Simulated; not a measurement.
# VCuPd in the AlB2 type: lattice stability ahead of a resistivity run

Question: is the lattice of VCuPd in the AlB2 type stable, and if so, what are its coupling constant and resistivity?

Program: an electronic-structure code. Level of theory: DFT PBE, scalar-relativistic, plane waves, PAW; PAW set soft_1. Results are calculated unless marked as measured.

The structure was built from a prototype and need not be the compound's stable phase.

**1. The structure**

The structure is hexagonal, space group P-6m2 (No. 187). The conventional cell has a = 3.537 Å, b = 3.537 Å, c = 3.714 Å, α = 90.00°, β = 90.00°, γ = 120.00°. Nearest to V lie 6 Pd at 2.76 Å and 6 Cu at 2.76 Å. Cu has 3 Pd at 2.04 Å and 6 V at 2.76 Å nearest. Nearest to Pd lie 3 Cu at 2.04 Å and 6 V at 2.76 Å. Farther neighbours are not listed.

**2. Rough relaxation**

The start is far from rest, so a relaxation with loose thresholds does the first part.

input.yaml reads:

```yaml
crystal:
  lattice:
    - [3.53736, 0.0, 0.0]
    - [-1.76868, 3.06344, 0.0]
    - [0.0, 0.0, 3.71423]
  atoms:
    - { symbol: V, position: [0.0, 0.0, 0.0] }
    - { symbol: Cu, position: [0.33333333, 0.66666667, 0.5] }
    - { symbol: Pd, position: [0.66666667, 0.33333333, 0.5] }
kpoints:
  mp_grid: { grid: [6, 6, 6] }
hamiltonian:
  xc: pbe
  pseudopotentials: { kind: paw, paw: { folder: soft_1 } }
scf:
  occupations: { method: gaussian, width: 0.1 }
output:
  forces: true
  stress: true
  eigenvalues: true
relax:
  adjacent_minimum: "off"
  f_tol: 0.05
  max_steps: 80
  cell: { stress_tol: 0.5 }
```

Command:

```sh
> dft run input.yaml --threads 4 --pin off --max-ram 12288MiB --backend cpu --events-out ev --progress --plain --runs-dir out
```

Numbers of over 12 decimals in the logs are rounded to 6 here.

The log of the run:

```text
The last accepted step is kept in <dir> (removed where the run ends without a failure and the disk answers)
Engine: dft, aarch64-unknown-linux-gnu
Pseudopotentials: kind: paw
Pseudopotential: V, paw, valence charge 13, recommended cutoff 420 eV (normal), soft_1/V.paw
Pseudopotential: Cu, paw, valence charge 19, recommended cutoff 420 eV (normal), soft_1/Cu.paw
Pseudopotential: Pd, paw, valence charge 18, recommended cutoff 420 eV (normal), soft_1/Pd.paw
Functional definition: PBE
  parameter kappa = 0.804
  parameter beta = 0.066725
  exchange = pbe_x(kappa = kappa, mu = beta*pi^2/3)
  correlation = pbe_c(beta = beta)
Crystal: 3 atoms, lattice volume = 40.249 Å³
Basis set: ecut = 420 eV, 787 PW (Γ), exchange–correlation on 48×48×50 points (8 copies of the dense FFT grid, shifted against one another)
Bands: 30, of which v1, the nominal top of the filled ones, is band 25 counted from 1 (24 counted from 0)
Symmetry: 12 space group operations
Space group: P-6m2 (ITA 187), of the structure as read, at distance tolerance 3.4e-5 Å
k-points: 28 of 216 (time reversal used)
Non-local potential: V, projectors of the file, l = 0: 3, l = 1: 2, l = 2: 3, l = 3: 1
Non-local potential: Cu, projectors of the file, l = 0: 3, l = 1: 2, l = 2: 3, l = 3: 1
Non-local potential: Pd, projectors of the file, l = 0: 2, l = 1: 2, l = 2: 2, l = 3: 1
PAW form: soft (Blöchl's): semilocal exchange-correlation on the pseudo side does not see the compensation charge
PAW one-centre angular grid: V, 590 points (default); XC on 64 Gauss nodes
PAW one-centre angular grid: Cu, 590 points (default); XC on 64 Gauss nodes
PAW one-centre angular grid: Pd, 590 points (default); XC on 64 Gauss nodes
Initial density: superposition of atomic densities (chi_scale 0.1, normalization cell, long waves kept (reshape's long-wave potential 0.00 eV rms))
Initial wavefunctions: pseudopotential atomic-orbital guess
Functional: x = pbe(κ = 0.804, μ = 0.219515), c = pbe(β = 0.066725)
SCF iter   1: F=—  HF=-16524.399186 eV  |F-HF|=—  |Δ(HF+E_count)|=         —  Δρ=7.32e-1  dr2=3.23e2  ethr=3.10e-3  ⟨swp⟩=3.4  Hψ=2704  notcnv=0
preconditioner: auto → Kerker (q_TF=auto, 2.829 Å⁻¹)  [metal: Δε(μ)=0.057 eV  Ē_g=5.119 eV  σ=0.100 eV  W_gap=0.30  n_scr=20 (ndim 8)  ℏωp=29.8 eV  f_vac=0.000  D(μ)=2.04/eV (n_scr^D=20)]
SCF iter   2: F=—  HF=-16507.123007 eV  |F-HF|=—  |Δ(HF+E_count)|=    1.73e1  Δρ=1.08e-1  dr2=4.27e0  ethr=3.10e-3  ⟨swp⟩=3.5  Hψ=2078  notcnv=0  defer=6
SCF iter   3: F=—  HF=-16505.999104 eV  |F-HF|=—  |Δ(HF+E_count)|=    1.12e0  Δρ=6.64e-2  dr2=2.43e0  ethr=3.10e-3  ⟨swp⟩=2.2  Hψ=1907  notcnv=0  defer=3
SCF iter   4: F=—  HF=-16505.767590 eV  |F-HF|=—  |Δ(HF+E_count)|=   2.32e-1  Δρ=2.44e-2  dr2=1.41e-1  ethr=3.10e-3  ⟨swp⟩=2.6  Hψ=1321  notcnv=0  defer=3
SCF iter   5: F=—  HF=-16505.761704 eV  |F-HF|=—  |Δ(HF+E_count)|=   5.89e-3  Δρ=7.84e-3  dr2=4.16e-2  ethr=2.82e-4  ⟨swp⟩=2.0  Hψ=1526  notcnv=0  defer=2
SCF iter   6: F=—  HF=-16505.754392 eV  |F-HF|=—  |Δ(HF+E_count)|=   7.31e-3  Δρ=1.94e-3  dr2=9.88e-4  ethr=8.32e-5  ⟨swp⟩=2.1  Hψ=1095  notcnv=0  defer=2
SCF iter   7: F=—  HF=-16505.754847 eV  |F-HF|=—  |Δ(HF+E_count)|=   4.55e-4  Δρ=9.45e-4  dr2=4.68e-4  ethr=1.98e-6  ⟨swp⟩=2.0  Hψ=1232  notcnv=0  defer=2
SCF iter   8: F=—  HF=-16505.754968 eV  |F-HF|=—  |Δ(HF+E_count)|=   1.21e-4  Δρ=8.23e-4  dr2=2.46e-4  ethr=9.36e-7  ⟨swp⟩=2.0  Hψ=1163  notcnv=0  defer=2
SCF iter   9: F=—  HF=-16505.754928 eV  |F-HF|=—  |Δ(HF+E_count)|=   4.03e-5  Δρ=2.89e-4  dr2=4.91e-5  ethr=4.93e-7  ⟨swp⟩=2.2  Hψ=1194  notcnv=0  defer=2
SCF iter  10: F=—  HF=-16505.754996 eV  |F-HF|=—  |Δ(HF+E_count)|=   6.80e-5  Δρ=1.45e-4  dr2=1.01e-5  ethr=9.82e-8  ⟨swp⟩=1.0  Hψ=838  notcnv=0  defer=2
SCF iter  11: F=—  HF=-16505.754995 eV  |F-HF|=—  |Δ(HF+E_count)|=   1.10e-6  Δρ=2.62e-5  dr2=2.99e-7  ethr=2.01e-8  ⟨swp⟩=2.4  Hψ=1196  notcnv=0  defer=2
SCF iter  12: F=-16505.754994 eV  HF=-16505.754995 eV  |F-HF|=6.17e-8  |Δ(HF+E_count)|=   7.27e-9  Δρ=1.31e-5  dr2=8.83e-8  ethr=2.00e-10  ⟨swp⟩=4.6  Hψ=2908  notcnv=0
the search or the solves at the SCF's close seem to have found levels that the self-consistency loop had missed (the run counts 1). By its estimate they hold under 1e-12 electrons; where the run keeps them, the occupations were computed again with them
SCF 1 converged in 12 iterations: F = -16505.754994 eV  dr2 = 8.83e-8
  greatest PAW one-centre occupation: 1.000 electrons in one spin orbital (limit 2), on the Pd atom at site 2 (counted from 0), in its partial waves of l = 0
relax step   1: F+E_penalty+E_count = -16505.75499447 eV  Δ(F+E_penalty+E_count) = +0.000e0 eV  max|allowed force component| = 1.927e-16 eV/Å  Δτ_max = 0.0000 Å  P = +54.468 GPa  Ω = 40.249 Å³  (12 SCF iters, dr2 threshold 1.00e-7 eV, accepted)
Crystal: 3 atoms, lattice volume = 43.939 Å³
Basis set: ecut = 420 eV, 889 PW (Γ), exchange–correlation on 48×48×50 points (8 copies of the dense FFT grid, shifted against one another)
Initial density: handed on by an earlier stage of this run
Initial wavefunctions: those handed on with the density
iter 1 solved again at ethr=2.64e-3 eV; its pass at ethr=3.10e-3 eV (dr2=1.32e0 eV) is discarded
SCF iter   1: F=—  HF=-16507.433620 eV  |F-HF|=—  |Δ(HF+E_count)|=         —  Δρ=4.27e-2  dr2=1.32e0  ethr=2.64e-3  ⟨swp⟩=1.0  Hψ=3952  notcnv=0
preconditioner: auto → Kerker (q_TF=auto, 2.788 Å⁻¹)  [metal: Δε(μ)=0.033 eV  Ē_g=5.254 eV  σ=0.100 eV  W_gap=0.18  n_scr=20 (ndim 8)  ℏωp=28.6 eV  f_vac=0.000  D(μ)=7.97/eV (n_scr^D=144)]
SCF iter   2: F=—  HF=-16507.340342 eV  |F-HF|=—  |Δ(HF+E_count)|=   9.33e-2  Δρ=1.66e-2  dr2=2.54e-1  ethr=2.64e-3  ⟨swp⟩=2.0  Hψ=939  notcnv=0
SCF iter   3: F=—  HF=-16507.314963 eV  |F-HF|=—  |Δ(HF+E_count)|=   2.54e-2  Δρ=6.05e-3  dr2=2.46e-2  ethr=5.08e-4  ⟨swp⟩=1.5  Hψ=1029  notcnv=0  defer=1
SCF iter   4: F=—  HF=-16507.312368 eV  |F-HF|=—  |Δ(HF+E_count)|=   2.60e-3  Δρ=3.42e-3  dr2=2.77e-3  ethr=4.92e-5  ⟨swp⟩=2.2  Hψ=1099  notcnv=0  defer=1
SCF iter   5: F=—  HF=-16507.312186 eV  |F-HF|=—  |Δ(HF+E_count)|=   1.81e-4  Δρ=1.22e-3  dr2=4.33e-4  ethr=5.55e-6  ⟨swp⟩=2.0  Hψ=1192  notcnv=0  defer=1
SCF iter   6: F=—  HF=-16507.312049 eV  |F-HF|=—  |Δ(HF+E_count)|=   1.38e-4  Δρ=4.22e-4  dr2=6.22e-5  ethr=8.65e-7  ⟨swp⟩=2.1  Hψ=1276  notcnv=0  defer=1
SCF iter   7: F=—  HF=-16507.312118 eV  |F-HF|=—  |Δ(HF+E_count)|=   6.97e-5  Δρ=1.73e-4  dr2=1.64e-5  ethr=1.24e-7  ⟨swp⟩=2.1  Hψ=1279  notcnv=0  defer=1
SCF iter   8: F=—  HF=-16507.312118 eV  |F-HF|=—  |Δ(HF+E_count)|=   4.88e-8  Δρ=4.94e-5  dr2=1.55e-6  ethr=3.29e-8  ⟨swp⟩=2.0  Hψ=1199  notcnv=0  defer=1
[...]
relax step   3: F+E_penalty+E_count = -16508.30539257 eV  Δ(F+E_penalty+E_count) = -9.933e-1 eV  max|allowed force component| = 1.542e-17 eV/Å  Δτ_max = 0.0000 Å  P = +8.611 GPa  Ω = 45.284 Å³  energy of the carried Pulay correction = -4.747e-3 eV  (8 SCF iters, dr2 threshold 3.00e-7 eV, accepted)
[... from here on, the SCF cycles and remarks between the steps are left out ...]
relax step   4: F+E_penalty+E_count = -16508.90674609 eV  Δ(F+E_penalty+E_count) = -6.014e-1 eV  max|allowed force component| = 2.159e-17 eV/Å  Δτ_max = 0.0000 Å  P = +2.332 GPa  Ω = 45.103 Å³  energy of the carried Pulay correction = -4.894e-3 eV  (7 SCF iters, dr2 threshold 3.00e-7 eV, accepted)
relax step   5: F+E_penalty+E_count = -16509.38180164 eV  Δ(F+E_penalty+E_count) = -4.751e-1 eV  max|allowed force component| = 2.159e-17 eV/Å  Δτ_max = 0.0000 Å  P = -0.300 GPa  Ω = 44.120 Å³  energy of the carried Pulay correction = -4.362e-3 eV  (8 SCF iters, dr2 threshold 3.00e-7 eV, accepted)
relax step   6: F+E_penalty+E_count = -16509.80934660 eV  Δ(F+E_penalty+E_count) = -4.275e-1 eV  max|allowed force component| = 2.776e-17 eV/Å  Δτ_max = 0.0000 Å  P = -0.913 GPa  Ω = 42.726 Å³  energy of the carried Pulay correction = -3.442e-3 eV  (8 SCF iters, dr2 threshold 3.00e-7 eV, accepted)
relax step   7: F+E_penalty+E_count = -16510.19766406 eV  Δ(F+E_penalty+E_count) = -3.883e-1 eV  max|allowed force component| = 1.503e-16 eV/Å  Δτ_max = 0.0000 Å  P = +0.197 GPa  Ω = 41.092 Å³  energy of the carried Pulay correction = -2.267e-3 eV  (7 SCF iters, dr2 threshold 3.00e-7 eV, accepted)
relax step   8: F+E_penalty+E_count = -16510.41570404 eV  Δ(F+E_penalty+E_count) = -2.180e-1 eV  max|allowed force component| = 5.166e-17 eV/Å  Δτ_max = 0.0000 Å  P = +1.039 GPa  Ω = 39.830 Å³  energy of the carried Pulay correction = -1.402e-3 eV  (7 SCF iters, dr2 threshold 3.00e-7 eV, accepted)
relax step   9: F+E_penalty+E_count = -16510.41676599 eV  Δ(F+E_penalty+E_count) = -1.062e-3 eV  max|allowed force component| = 3.354e-17 eV/Å  Δτ_max = 0.0000 Å  P = -0.385 GPa  Ω = 40.025 Å³  energy of the carried Pulay correction = -1.596e-3 eV  (6 SCF iters, dr2 threshold 3.00e-7 eV, accepted)
relax step  10: F+E_penalty+E_count = -16510.55110970 eV  Δ(F+E_penalty+E_count) = -1.343e-1 eV  max|allowed force component| = 3.045e-17 eV/Å  Δτ_max = 0.0000 Å  P = +4.706 GPa  Ω = 40.025 Å³  stress off target by 7.07e0 GPa  SCF on the basis re-selected at this cell (its energy is not comparable with the rows above)  (7 SCF iters)
relax step  11: F+E_penalty+E_count = -16510.57469816 eV  Δ(F+E_penalty+E_count) = -2.359e-2 eV  max|allowed force component| = 1.349e-16 eV/Å  Δτ_max = 0.0000 Å  P = +1.224 GPa  Ω = 40.746 Å³  energy of the carried Pulay correction = -5.149e-4 eV  (6 SCF iters, dr2 threshold 3.00e-7 eV, accepted)
relax step  12: F+E_penalty+E_count = -16510.57650517 eV  Δ(F+E_penalty+E_count) = -1.807e-3 eV  max|allowed force component| = 1.195e-17 eV/Å  Δτ_max = 0.0000 Å  P = -0.003 GPa  Ω = 41.027 Å³  energy of the carried Pulay correction = -7.123e-4 eV  (6 SCF iters, dr2 threshold 3.00e-7 eV, accepted)
iter 1 solved again at ethr=5.01e-8 eV; its pass at ethr=3.10e-3 eV (dr2=2.51e-5 eV) is discarded
SCF iter   1: F=—  HF=-16510.575741 eV  |F-HF|=—  |Δ(HF+E_count)|=         —  Δρ=1.15e-3  dr2=1.14e-5  ethr=5.01e-8  ⟨swp⟩=3.0  Hψ=5021  notcnv=0
preconditioner: auto → none  [insulator: Δε(μ)=0.129 eV  Ē_g=5.055 eV  σ=0.100 eV  W_gap=0.55  n_scr=8 (ndim 8)  ℏωp=29.6 eV  f_vac=0.000  D(μ)=2.84/eV (n_scr^D=32)  ε∞_Penn≈35.2]
SCF iter   2: F=—  HF=-16510.576841 eV  |F-HF|=—  |Δ(HF+E_count)|=   1.10e-3  Δρ=5.75e-4  dr2=2.91e-6  ethr=2.29e-8  ⟨swp⟩=1.0  Hψ=840  notcnv=0
SCF iter   3: F=—  HF=-16510.577194 eV  |F-HF|=—  |Δ(HF+E_count)|=   3.54e-4  Δρ=1.43e-5  dr2=3.06e-8  ethr=5.83e-9  ⟨swp⟩=1.0  Hψ=841  notcnv=0
iter 4 did not close the SCF: its close was put off for the readings that it lacked (scf_convergence_deferred on its scf_iter line)
SCF iter   4: F=-16510.577194 eV  HF=-16510.577194 eV  |F-HF|=1.72e-9  |Δ(HF+E_count)|=   7.15e-8  Δρ=3.28e-6  dr2=2.68e-9  ethr=6.13e-11  ⟨swp⟩=2.1  Hψ=1462  notcnv=0
iter 5 did not close the SCF: its close was put off for the readings that it lacked (scf_convergence_deferred on its scf_iter line)
SCF iter   5: F=-16510.577194 eV  HF=-16510.577194 eV  |F-HF|=1.82e-11  |Δ(HF+E_count)|=  2.44e-10  Δρ=6.11e-7  dr2=5.53e-11  ethr=5.35e-12  ⟨swp⟩=2.0  Hψ=1170  notcnv=0
SCF iter   6: F=-16510.577194 eV  HF=-16510.577194 eV  |F-HF|=3.64e-12  |Δ(HF+E_count)|=  2.91e-11  Δρ=2.61e-7  dr2=1.82e-11  ethr=1.00e-12  ⟨swp⟩=2.0  Hψ=2415  notcnv=0
SCF 13 converged in 6 iterations: F = -16510.577194 eV  dr2 = 1.82e-11
relax step  13: F+E_penalty+E_count = -16510.57719434 eV  Δ(F+E_penalty+E_count) = -6.892e-4 eV  max|allowed force component| = 1.407e-17 eV/Å  Δτ_max = 0.0000 Å  P = -0.010 GPa  Ω = 41.027 Å³  stress off target by 1.29e-1 GPa  SCF on the basis re-selected at this cell (its energy is not comparable with the rows above)  (6 SCF iters)
basis re-selected at this cell: Δ(F+E_penalty+E_count) = -6.892e-4 eV, ΔP = -0.007 GPa vs the last step (what re-selecting the basis moved, of the pressure what is left beyond the Pulay correction that the steps carried, after the strain that the cell walked since its last selection, with what the two solves' SCF thresholds leave and, on support functions, any second-order correction that the steps lacked; it is no m [...]
SCF converged after 6 iterations
Free energy (F): -16510.577194 eV
Harris-Foulkes:  -16510.577194 eV  (|F-HF|=3.64e-12)
Internal energy: -16510.562999 eV  (E = F + TS)
E sigma→0 (E₀):  -16510.570096 eV
Entropy (-TS):   -0.014196 eV (-4.732 meV/atom)
Fermi energy:    17.423745 eV
--- Per-component energies (eV) ---
  E_band       = -677.970067
  E_kinetic    = 1004.988776
  E_local      = -7712.083559  (includes V_loc(G=0)·N_el)
  E_nonlocal   = 1336.405709
  E_hartree    = 3238.915451
  E_xc         = -323.255598
  E_vxc        = -410.737415  (∫ρ·V_xc dr)
  E_paw        = -6747.733936  (= ΣΔE_a)
  E_vpaw       = -1374.376342  (= ΣTr[D̂ρ^β])
  E_aug_tail   = 0.002195  (compensation charges beyond the density's cutoff)
  E_ewald      = -7307.802038
  E_smearing   = -0.014196  (= −TS)
  E_closure    = -0.000000  (closes the sum)
  Σ components = -16510.577194   (vs F -16510.577194, Δ=0.00e0)
--- Forces (eV/Å), atoms counted from 1 ---
  atom   1  V      0.00000000     0.00000000    -0.00000000
  atom   2  Cu    -0.00000000    -0.00000000     0.00000000
  atom   3  Pd    -0.00000000    -0.00000000    -0.00000000
  max |Σ_I F_I| component: 6.94e-18 eV/Å
--- Stress (GPa, compression-positive) ---
        0.049193      -0.000000       0.000000
       -0.000000       0.049193       0.000000
        0.000000       0.000000      -0.128951
  P = ⅓ Tr σ = -0.0102 GPa (-0.102 kbar)
--- Band table (eV; the first three rows and the last of 28) ---
  k-point 0: bands = [... 21 lower, 15.9504, 15.9504, 16.2432, 16.5168, 16.5168, 19.3926, 19.3926, 23.7626, ... 1 higher]
  k-point 1: bands = [... 21 lower, 15.4666, 15.4666, 16.9581, 17.4050, 17.4050, 18.9241, 18.9241, 24.0867, ... 1 higher]
  k-point 2: bands = [... 21 lower, 14.9413, 15.8587, 18.2285, 18.2285, 18.4845, 18.4845, 18.6035, 23.3239, ... 1 higher]
  k-point 27: bands = [... 21 lower, 16.2329, 16.7197, 17.2187, 17.5507, 18.0311, 19.4913, 19.7532, 21.4717, ... 1 higher]
--- Relaxed structure (11 steps of the walk, 11 accepted, 2 SCFs on fresh bases) ---
  F+E_penalty+E_count = -16510.57719434 eV   max|allowed force component| = 1.407e-17 eV/Å   (the final SCF, on the basis selected at the relaxed cell)
  cell:  # Å, volume = 41.0266 Å³
    - [4.284153, 4.1455471950507653e-17, 6.1501161767000095e-18]
    - [-2.142077, 3.710186, -3.0750580883500013e-18]
    - [6.457629280640813e-18, 0, 2.581103]
  atoms:
    - { symbol: V, position: [0, 0, 0] }
    - { symbol: Cu, position: [0.333333, 0.666667, 0.5] }
    - { symbol: Pd, position: [0.666667, 0.333333, 0.5] }
```

Elapsed: 13 s, on 4 threads of Arm Neoverse V2, shared host; peak memory 0.41 GiB; 45 s of CPU time.

This run has no spin polarisation, although V can carry a moment.

The steps of the relaxation:

| step | energy less that of the first step (eV) | largest force component (eV/Å) | pressure (GPa) | volume (Å³) |
| --- | --- | --- | --- | --- |
| 1 | 0.0000 | 0.0000 | 54.47 | 40.25 |
| 2 | -1.5571 | 0.0000 | 23.45 | 43.94 |
| 3 | -2.5504 | 0.0000 | 8.61 | 45.28 |
| 4 | -3.1518 | 0.0000 | 2.33 | 45.10 |
| 5 | -3.6268 | 0.0000 | -0.30 | 44.12 |
| 6 | -4.0544 | 0.0000 | -0.91 | 42.73 |
| 7 | -4.4427 | 0.0000 | 0.20 | 41.09 |
| 8 | -4.6607 | 0.0000 | 1.04 | 39.83 |
| 9 | -4.6618 | 0.0000 | -0.39 | 40.03 |
| 10* | -4.7961 | 0.0000 | 4.71 | 40.03 |
| 11 | -4.8197 | 0.0000 | 1.22 | 40.75 |
| 12 | -4.8215 | 0.0000 | 0.00 | 41.03 |
| 13* | -4.8222 | 0.0000 | -0.01 | 41.03 |

Relaxation steps marked * repeat the geometry before them on a plane-wave basis chosen anew for their cell, so energy and pressure can jump there.

Forces are held to the 12 operations that the run works with; a distortion that breaks them can't arise in this run.

| cell as run | before | after | change |
| --- | --- | --- | --- |
| a (Å) | 3.537 | 4.284 | +21.1 % |
| b (Å) | 3.537 | 4.284 | +21.1 % |
| c (Å) | 3.714 | 2.581 | -30.5 % |
| volume (Å³/atom) | 13.42 | 13.68 | +1.9 % |

The relaxed structure:

```xyz
3
Lattice="4.2842 0.0000 0.0000 -2.1421 3.7102 0.0000 0.0000 0.0000 2.5811" Properties=species:S:1:pos:R:3 pbc="T T T"
V     0.0000    0.0000    0.0000
Cu    0.0000    2.4735    1.2906
Pd    2.1421    1.2367    1.2906
```

Numbers from this step:

```
pressure          : -0.01019 GPa
volume per atom   : 13.68 Å³/atom
metallic on mesh  : yes
gap on the k-mesh : 0 eV
```

The largest force is now zero by symmetry and the largest stress component 0.13 GPa.

**3. Relaxation**

The structure is brought to rest under this functional.

input.yaml, the sections that differ from step 2:

```yaml
crystal:
  lattice:
    - [4.2841533008, 0.0, 0.0]
    - [-2.1420766504, 3.7101855922, 0.0]
    - [0.0, 0.0, 2.5811030306]
  atoms:
    - { symbol: V, position: [0.0, 0.0, 0.0] }
    - { symbol: Cu, position: [0.3333333333, 0.6666666667, 0.5] }
    - { symbol: Pd, position: [0.6666666667, 0.3333333333, 0.5] }
kpoints:
  mp_grid: { grid: [9, 9, 12] }
relax:
  adjacent_minimum: "off"
  f_tol: 0.005
  max_steps: 80
  cell: { stress_tol: 0.05 }
# hamiltonian, scf, output: as in step 2
```

The log of the run:

```text
[the first part of the log is left out]
  E_vxc        = -410.722513  (∫ρ·V_xc dr)
  E_paw        = -6747.550271  (= ΣΔE_a)
  E_vpaw       = -1374.044975  (= ΣTr[D̂ρ^β])
  E_aug_tail   = 0.002184  (compensation charges beyond the density's cutoff)
  E_ewald      = -7306.706291
  E_smearing   = -0.013554  (= −TS)
  E_closure    = 0.000000  (closes the sum)
  Σ components = -16510.568197   (vs F -16510.568197, Δ=0.00e0)
[...]
--- Stress (GPa, compression-positive) ---
        0.001657      -0.000000      -0.000000
        0.000000       0.001657       0.000000
       -0.000000       0.000000       0.003592
  P = ⅓ Tr σ = 0.0023 GPa (0.023 kbar)
--- Band table (eV; the first three rows and the last of 84) ---
[...]
--- Relaxed structure (3 steps of the walk, 3 accepted, 1 SCFs on fresh bases) ---
[...]
cell:  # Å, volume = 41.0394 Å³
    - [4.275254, 0, 0.0]
    - [-2.137627, 3.702478, 0.0]
    - [0.0, 0.0, 2.592667]
  atoms:
    - { symbol: V, position: [0, 0, 0.0] }
    - { symbol: Cu, position: [0.333333, 0.666667, 0.5] }
    - { symbol: Pd, position: [0.666667, 0.333333, 0.5] }
```

Wall time 11 s (4 threads); peak memory 0.49 GiB.

Relaxation path:

| step | energy less that of the first step (eV) | largest force component (eV/Å) | pressure (GPa) | volume (Å³) |
| --- | --- | --- | --- | --- |
| 1 | 0.0000 | 0.0000 | 0.03 | 41.03 |
| 2 | -0.0011 | 0.0000 | 0.00 | 41.04 |
| 3 | -0.0011 | 0.0000 | 0.00 | 41.04 |
| 4 | -0.0011 | 0.0000 | 0.00 | 41.04 |

The log counts 1 steps on a newly chosen plane-wave basis, not all of them marked here; energy and pressure can jump at such steps.

| conventional cell, symmetrised | before | after | change |
| --- | --- | --- | --- |
| a (Å) | 4.284 | 4.275 | -0.2 % |
| b (Å) | 4.284 | 4.275 | -0.2 % |
| c (Å) | 2.581 | 2.593 | +0.4 % |
| volume (Å³/atom) | 13.68 | 13.68 | +0.0 % |

The relaxed structure:

```cif
data_structure
_symmetry_space_group_name_H-M 'P 1'
_symmetry_Int_Tables_number 1
_cell_length_a 4.2753
_cell_length_b 4.2753
_cell_length_c 2.5927
_cell_angle_alpha 90.000
_cell_angle_beta 90.000
_cell_angle_gamma 120.000
_cell_volume 41.04
loop_
_atom_site_label
_atom_site_type_symbol
_atom_site_fract_x
_atom_site_fract_y
_atom_site_fract_z
_atom_site_occupancy
V1 V 0.00000 0.00000 0.00000 1
Cu2 Cu 0.33333 0.66667 0.50000 1
Pd3 Pd 0.66667 0.33333 0.50000 1
```

This step gave:

| Property | Result |
| --- | --- |
| pressure | 0.002302 GPa |

The largest force is now zero by symmetry and the largest stress component 0.0036 GPa.

(Part 1 of 3 ends here.)

[Logs are printed without paths, hosts, clocks, repeated set-up lines and the standing remarks that a program may print on its own settings, such as how far it seeks lower states.]

[Hosts, paths, dates, database ids (printed as entryN), source tags and the programs' standing remarks are cut or masked in the printed files.]
